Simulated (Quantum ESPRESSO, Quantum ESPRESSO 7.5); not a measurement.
# Cu(100), 5 layers against a metal electrode: a series in the charge of the slab

What law, if any, do the results for Cu(100), 5 layers against a metal electrode follow against the charge of the slab?

Main program and level: Quantum ESPRESSO 7.5; plane-wave DFT, PBE, GBRV ultrasoft pseudopotentials.

### 1. Starting point

It takes space group Fm-3m (No. 225, cubic). Conventional cell: a = 3.610 Å, b = 3.610 Å, c = 3.610 Å, α = 90.00°, β = 90.00°, γ = 90.00°. Nearest to Cu lie 12 Cu at 2.55 Å.

Set-up: The slab is relaxed neutral, then held. ESM with bc3: vacuum below and a metal electrode about 6 Å above the top atoms. Cold smearing of 0.02 Ry. Charges are set per cell from the starting area. The slabs take the lattice constants of the bulk relaxed by the same program.

Members 2, 3, 4.5, 6, 7 and 8 took the same steps and show in the table alone.

### 2. Variable-cell relaxation of the reference

The bulk crystal is relaxed in cell and atoms; the members are built on its lattice constants.

Contents of ref.vc.in:

```
&control
  prefix = 'ref.vc'
  outdir = './out'
  pseudo_dir = './pseudo'
  nstep = 40
  forc_conv_thr = 0.0003
  calculation = 'vc-relax'
/
&system
  ibrav = 0
  nat = 1
  ntyp = 1
  ecutwfc = 50
  ecutrho = 250
  occupations = 'smearing'
  smearing = 'mv'
  degauss = 0.02
/
&electrons
  conv_thr = 1e-09
  mixing_beta = 0.4
  electron_maxstep = 120
/
&ions
/
&cell
  press_conv_thr = 0.3
/
ATOMIC_SPECIES
  Cu  63.5460  cu_pbe_v1.2.uspp.F.UPF
CELL_PARAMETERS angstrom
  0.00000000000000 1.80500000000000 1.80500000000000
  1.80500000000000 0.00000000000000 1.80500000000000
  1.80500000000000 1.80500000000000 0.00000000000000
ATOMIC_POSITIONS crystal
  Cu  0.000000000000 0.000000000000 0.000000000000
K_POINTS automatic
  19 19 19 0 0 0
```

Launch:

```
> OMP_NUM_THREADS=1 mpirun -n 4 pw.x -nk 4 -in ref.vc.in > ref.vc.out
```

The program printed:

```text
Program PWSCF v.7.5 starts
[citation notice left out]

     Parallel version (MPI & OpenMP), running on       4 processor cores
     Number of MPI processes:                 4
     Threads/MPI process:                     1

     MPI processes distributed on     1 nodes
[...]
Current dimensions of program PWSCF are:
     Max number of different atomic species (ntypx) = 10
     Max number of k-points (npk) =  40000
     Max angular momentum in pseudopotentials (lmaxx) =  4
     Message from routine setup:
     using ibrav=0 with symmetry is DISCOURAGED, use correct ibrav instead

     K-points division:     npool     =       4
     Subspace diagonalization in iterative solution of the eigenvalue problem:
     a serial algorithm will be used

     G-vector sticks info
     --------------------
     sticks:   dense  smooth     PW     G-vecs:    dense   smooth      PW
     Sum         397     313    109                 5209     3767     749

     Using Slab Decomposition

     bravais-lattice index     =            0
     lattice parameter (alat)  =       4.8238  a.u.
     unit-cell volume          =      79.3703 (a.u.)^3
     number of atoms/cell      =            1
     number of atomic types    =            1
     number of electrons       =        19.00
     number of Kohn-Sham states=           14
     kinetic-energy cutoff     =      50.0000  Ry
     charge density cutoff     =     250.0000  Ry
     scf convergence threshold =      1.0E-09
     mixing beta               =       0.4000
     number of iterations used =            8  plain     mixing
     energy convergence thresh.=      1.0E-04
     force convergence thresh. =      3.0E-04
     press convergence thresh. =      3.0E-01
     Exchange-correlation= SLA  PW   PBE  PBE
                           (   1   4   3   4   0   0   0)
     nstep                     =           40

     celldm(1)=   4.823820  celldm(2)=   0.000000  celldm(3)=   0.000000
     celldm(4)=   0.000000  celldm(5)=   0.000000  celldm(6)=   0.000000

     crystal axes: (cart. coord. in units of alat)
               a(1) = (   0.000000   0.707107   0.707107 )
               a(2) = (   0.707107   0.000000   0.707107 )
               a(3) = (   0.707107   0.707107   0.000000 )

     reciprocal axes: (cart. coord. in units 2 pi/alat)
               b(1) = ( -0.707107  0.707107  0.707107 )
               b(2) = (  0.707107 -0.707107  0.707107 )
               b(3) = (  0.707107  0.707107 -0.707107 )

     PseudoPot. # 1 for Cu read from file:
     ./pseudo/cu_pbe_v1.2.uspp.F.UPF
     Pseudo is Ultrasoft + core correction, Zval = 19.0
     Generated by new atomic code, or converted to UPF format
     Using radial grid of  867 points,  6 beta functions with:
                l(1) =   0
                l(2) =   0
                l(3) =   1
                l(4) =   1
                l(5) =   2
                l(6) =   2
     Q(r) pseudized with  8 coefficients,  rinner =    1.150   1.150   1.150
                                                       1.150   1.150

     atomic species   valence    mass     pseudopotential
     Cu               19.00    63.54600     Cu( 1.00)

     48 Sym. Ops., with inversion, found

   Cartesian axes

     site n.     atom                  positions (alat units)
         1        Cu     tau(   1) = (   0.0000000   0.0000000   0.0000000  )

     number of k points=   220  Marzari-Vanderbilt smearing, width (Ry)=  0.0200

     Number of k-points >= 100: set verbosity='high' to print them.

     Dense  grid:     5209 G-vectors     FFT dimensions: (  25,  25,  25)

     Smooth grid:     3767 G-vectors     FFT dimensions: (  24,  24,  24)

     Estimated max dynamical RAM per process >      15.59 MB

     Estimated total dynamical RAM >      58.55 MB

     Check: negative core charge=   -0.000002

     Initial potential from superposition of free atoms

     starting charge      18.0000, renormalised to      19.0000
     Starting wfcs are   13 randomized atomic wfcs +    1 random wfcs

     total cpu time spent up to now is        0.9 secs

     per-process dynamical memory:    17.5 Mb

     Self-consistent Calculation

     iteration #  1     ecut=    50.00 Ry     beta= 0.40
     Davidson diagonalization with overlap
     ethr =  1.00E-02,  avg # of iterations =  5.2

     total cpu time spent up to now is        1.5 secs

     total energy              =    -401.74177825 Ry
     estimated scf accuracy    <       5.15881734 Ry

     iteration #  2     ecut=    50.00 Ry     beta= 0.40
[...]
total energy              =    -403.48712217 Ry
     estimated scf accuracy    <       2.87936924 Ry

     iteration #  3     ecut=    50.00 Ry     beta= 0.40
[...]
total energy              =    -403.79595593 Ry
     estimated scf accuracy    <       0.11631678 Ry

     iteration #  4     ecut=    50.00 Ry     beta= 0.40
[...]
total energy              =    -403.81800151 Ry
     estimated scf accuracy    <       0.08966849 Ry

     iteration #  5     ecut=    50.00 Ry     beta= 0.40
[...]
total energy              =    -403.80946088 Ry
     estimated scf accuracy    <       0.18564559 Ry

     iteration #  6     ecut=    50.00 Ry     beta= 0.40
[...]
total energy              =    -403.81667927 Ry
     estimated scf accuracy    <       0.19553890 Ry

     iteration #  7     ecut=    50.00 Ry     beta= 0.40
[...]
total energy              =    -403.81418477 Ry
     estimated scf accuracy    <       0.20705957 Ry

     iteration #  8     ecut=    50.00 Ry     beta= 0.40
[...]
total energy              =    -403.81364108 Ry
     estimated scf accuracy    <       0.19134016 Ry

     iteration #  9     ecut=    50.00 Ry     beta= 0.40
[...]
total energy              =    -403.79892687 Ry
     estimated scf accuracy    <       0.18711375 Ry

     iteration # 10     ecut=    50.00 Ry     beta= 0.40
[...]
total energy              =    -403.79862490 Ry
     estimated scf accuracy    <       0.10981466 Ry

     iteration # 11     ecut=    50.00 Ry     beta= 0.40
[...]
total energy              =    -403.79739119 Ry
[...]
!    total energy              =    -403.78377222 Ry
     estimated scf accuracy    <          1.3E-10 Ry
     smearing contrib. (-TS)   =      -0.00009712 Ry
     internal energy E=F+TS    =    -403.78367510 Ry

     The total energy is F=E-TS. E is the sum of the following terms:
     one-electron contribution =    -268.65687450 Ry
     hartree contribution      =     145.78043893 Ry
     xc contribution           =     -38.81380584 Ry
     ewald contribution        =    -242.09343369 Ry

     convergence has been achieved in   7 iterations

     Forces acting on atoms (cartesian axes, Ry/au):

     atom    1 type  1   force =     0.00000000    0.00000000    0.00000000

     Total force =     0.000000     Total SCF correction =     0.000000

     Computing stress (Cartesian axis) and pressure

          total   stress  (Ry/bohr**3)                   (kbar)     P=        2.15
   0.00001464   0.00000000  -0.00000000            2.15        0.00       -0.00
   0.00000000   0.00001464  -0.00000000            0.00        2.15       -0.00
  -0.00000000  -0.00000000   0.00001464           -0.00       -0.00        2.15

     Energy error            =      2.8E-05 Ry
     Gradient error          =      0.0E+00 Ry/Bohr
     Cell gradient error     =      2.2E+00 kbar

     number of scf cycles    =   2
     number of bfgs steps    =   1

     enthalpy           old  =    -403.7837438705 Ry
     enthalpy           new  =    -403.7837722216 Ry

     CASE: enthalpy          _new < enthalpy          _old

     new trust radius        =       0.0007887614 bohr
     new conv_thr            =            1.0E-11 Ry

     new unit-cell volume =     79.99561 a.u.^3 (    11.85413 Ang^3 )
     density =      8.90159 g/cm^3

CELL_PARAMETERS (angstrom)
   0.000000000   1.809727509   1.809727509
   1.809727509   0.000000000   1.809727509
   1.809727509   1.809727509   0.000000000

ATOMIC_POSITIONS (crystal)
Cu               0.0000000000        0.0000000000        0.0000000000

[...]
NEW-OLD atomic charge density approx. for the potential
     New effective cutoffs (rho, wfc):  246.41   49.73

     Check: negative core charge=   -0.000002

     total cpu time spent up to now is       14.2 secs

     per-process dynamical memory:    23.2 Mb

     Self-consistent Calculation

     iteration #  1     ecut=    50.00 Ry     beta= 0.40
     Davidson diagonalization with overlap
     ethr =  1.00E-06,  avg # of iterations =  2.0

     Threshold (ethr) on eigenvalues was too large:
     Diagonalizing with lowered threshold

     Davidson diagonalization with overlap
     ethr =  1.23E-08,  avg # of iterations =  1.0

     total cpu time spent up to now is       15.1 secs

     total energy              =    -403.78377266 Ry
     estimated scf accuracy    <       0.00000257 Ry

[...]
iteration #  7     ecut=    50.00 Ry     beta= 0.40
[...]
End of self-consistent calculation

     Number of k-points >= 100: set verbosity='high' to print the bands.

     the Fermi energy is    16.0519 ev

!    total energy              =    -403.78377368 Ry
     estimated scf accuracy    <          7.6E-12 Ry
     smearing contrib. (-TS)   =      -0.00009786 Ry
     internal energy E=F+TS    =    -403.78367582 Ry

     The total energy is F=E-TS. E is the sum of the following terms:
     one-electron contribution =    -268.83763657 Ry
     hartree contribution      =     145.85382198 Ry
     xc contribution           =     -38.81320051 Ry
     ewald contribution        =    -241.98666071 Ry

     convergence has been achieved in   7 iterations

     Forces acting on atoms (cartesian axes, Ry/au):

     atom    1 type  1   force =     0.00000000    0.00000000    0.00000000

     Total force =     0.000000     Total SCF correction =     0.000000

     Computing stress (Cartesian axis) and pressure

          total   stress  (Ry/bohr**3)                   (kbar)     P=        0.83
   0.00000566  -0.00000000  -0.00000000            0.83       -0.00       -0.00
  -0.00000000   0.00000566   0.00000000           -0.00        0.83        0.00
  -0.00000000   0.00000000   0.00000566           -0.00        0.00        0.83

     Energy error            =      1.5E-06 Ry
     Gradient error          =      0.0E+00 Ry/Bohr
     Cell gradient error     =      8.3E-01 kbar

     number of scf cycles    =   3
     number of bfgs steps    =   2

     enthalpy           old  =    -403.7837722216 Ry
     enthalpy           new  =    -403.7837736799 Ry

     CASE: enthalpy          _new < enthalpy          _old

     new trust radius        =       0.0004977985 bohr
     new conv_thr            =            1.0E-11 Ry

     new unit-cell volume =     80.06241 a.u.^3 (    11.86403 Ang^3 )
     density =      8.89417 g/cm^3

CELL_PARAMETERS (angstrom)
   0.000000000   1.810231130   1.810231130
   1.810231130   0.000000000   1.810231130
   1.810231130   1.810231130   0.000000000

ATOMIC_POSITIONS (crystal)
Cu               0.0000000000        0.0000000000        0.0000000000

[...]
NEW-OLD atomic charge density approx. for the potential
     New effective cutoffs (rho, wfc):  246.27   49.70

     Check: negative core charge=   -0.000002

     total cpu time spent up to now is       17.7 secs

     per-process dynamical memory:    23.2 Mb

[...]
!    total energy              =    -403.78377386 Ry
[...]
Total force =     0.000000     Total SCF correction =     0.000000
[...]
number of bfgs steps    =   3
[...]
new trust radius        =       0.0001458832 bohr
[...]
!    total energy              =    -403.78377387 Ry
[...]
Total force =     0.000000     Total SCF correction =     0.000000
[...]
Self-consistent Calculation

     iteration #  1     ecut=    50.00 Ry     beta= 0.40
     Davidson diagonalization with overlap
     ethr =  1.00E-06,  avg # of iterations = 13.0

     total cpu time spent up to now is       26.0 secs

     total energy              =    -401.62137195 Ry
     estimated scf accuracy    <       5.37611706 Ry

[...]
iteration # 19     ecut=    50.00 Ry     beta= 0.40
[...]
End of self-consistent calculation

     Number of k-points >= 100: set verbosity='high' to print the bands.

     the Fermi energy is    16.0395 ev

!    total energy              =    -403.78384067 Ry
     estimated scf accuracy    <          6.7E-13 Ry
     smearing contrib. (-TS)   =      -0.00009824 Ry
     internal energy E=F+TS    =    -403.78374242 Ry

     The total energy is F=E-TS. E is the sum of the following terms:
     one-electron contribution =    -268.91832175 Ry
     hartree contribution      =     145.88657352 Ry
     xc contribution           =     -38.81293339 Ry
     ewald contribution        =    -241.93906081 Ry

     convergence has been achieved in  19 iterations

     Forces acting on atoms (cartesian axes, Ry/au):

     atom    1 type  1   force =     0.00000000    0.00000000    0.00000000

     Total force =     0.000000     Total SCF correction =     0.000000

     Computing stress (Cartesian axis) and pressure

          total   stress  (Ry/bohr**3)                   (kbar)     P=        0.41
   0.00000277  -0.00000000   0.00000000            0.41       -0.00        0.00
  -0.00000000   0.00000277   0.00000000           -0.00        0.41        0.00
   0.00000000  -0.00000000   0.00000277            0.00       -0.00        0.41

[...]
=------------------------------------------------------------------------------=
   JOB DONE.
=------------------------------------------------------------------------------=
```

Elapsed: 34 s, on 4 MPI ranks of Intel Xeon Platinum 8488C (Sapphire Rapids), shared host; peak memory 0.26 GiB; 2.3 min of CPU time.

The steps of the relaxation:

| step | energy less that of the first step (eV) | largest force (eV/Å) | volume (Å³) |
| --- | --- | --- | --- |
| 1 | 0.0000 | 0.0000 | 11.76 |
| 2 | -0.0004 | 0.0000 | 11.84 |
| 3 | -0.0004 | 0.0000 | 11.85 |
| 4 | -0.0004 | 0.0000 | 11.86 |
| 5 | -0.0004 | 0.0000 | 11.86 |
| 6 | -0.0013 | 0.0000 | 11.86 |

| conventional cell, symmetrised | before | after | change |
| --- | --- | --- | --- |
| a (Å) | 3.610 | 3.620 | +0.3 % |
| b (Å) | 3.610 | 3.620 | +0.3 % |
| c (Å) | 3.610 | 3.620 | +0.3 % |
| volume (Å³/atom) | 11.76 | 11.86 | +0.8 % |

The relaxed structure:

```
CELL_PARAMETERS angstrom
0.00000 1.81008 1.81008
1.81008 0.00000 1.81008
1.81008 1.81008 0.00000
ATOMIC_POSITIONS crystal
Cu 0.00000 0.00000 0.00000
```

 The last row is no step: it is a fresh SCF in the final cell with a new plane-wave basis, -1 meV from the row before.

Numbers from this step:

* free energy: -5493.7590 eV
* Fermi energy: 16.04 eV

(Continued in part 2 of 4.)

[Logs are printed without paths, hosts, clocks, repeated set-up lines and the standing remarks that a program may print on its own settings, such as how far it seeks lower states.]

[Hosts, paths, dates, database ids (printed as entryN), source tags and the programs' standing remarks are cut or masked in the printed files.]

[Maps of the electrostatic potential energy from the unnamed code leave out the sawtooth potential of an applied field or a dipole correction, so their vacuum need not be flat; planar profiles and work functions include it.]
